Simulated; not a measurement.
Computed results, one entry a study.

```
Simulated STM of V monolayer on Ir(111), started ferromagnetic
1.0
     5.43058    0.00000    0.00000
     1.35765    2.35151    0.00000
     0.00000    0.00000   25.86810
Ir V
8 2
Direct
  0.33333 0.66667 0.32859
  0.83333 0.66667 0.32859
  0.00000 0.00000 0.41430
  0.50000 0.00000 0.41430
  0.16667 0.33333 0.49971
  0.66667 0.33333 0.49971
  0.33333 0.66667 0.59017
  0.83333 0.66667 0.59017
  0.00000 0.00000 0.67122
  0.50000 0.00000 0.67122
# method: plane-wave DFT, PBE, built-in PAW; Tersoff-Hamann images (and 1 further level or step)
# program: unnamed code
# settings of one run: cutoff 420 eV, 12×24×1 k-mesh, Fermi-Dirac occupations, smearing width 0.05 eV, collinear spin, surface V monolayer on Ir(111), started ferromagnetic, biases (-0.3, -1, -2, 0.3, 1, 2) V, heights (3.5) Å, starting moments 0 0 0 0 0 0 0 0 3 3 μB
# cost: 4 runs, 15 min in all on 4 threads of Arm Neoverse V2, shared host (the runs of this entry)
# notes: The run is spin-polarised, with a total moment of 1.26 μB a cell (absolute 1.57). The program’s warnings: look outside group, minimisation memory short and published levels not confirmed. The in-plane cell was held at the value typed in, not relaxed. Spin-orbit coupling is left out, which matters for the bands of elements this heavy.
# work function: 4.57 eV
# filled states, sample bias -0.3 V, setpoint the mean density at 3.5 Å: corrugation 0.059 Å, highest over Ir
# filled states, sample bias -1 V, setpoint the mean density at 3.5 Å: corrugation 0.033 Å, highest over Ir
# filled states, sample bias -2 V, setpoint the mean density at 3.5 Å: corrugation 0.036 Å, highest over Ir
# empty states, sample bias +0.3 V, setpoint the mean density at 3.5 Å: corrugation 0.019 Å, highest over Ir
# empty states, sample bias +1 V, setpoint the mean density at 3.5 Å: corrugation 0.0083 Å, too flat to name a site
# empty states, sample bias +2 V, setpoint the mean density at 3.5 Å: corrugation 0.038 Å, highest over V
```

[Logs are printed without paths, hosts, clocks, repeated set-up lines and the standing remarks that a program may print on its own settings, such as how far it seeks lower states.]

[Hosts, paths, dates, database ids (printed as entryN), source tags and the programs' standing remarks are cut or masked in the printed files.]
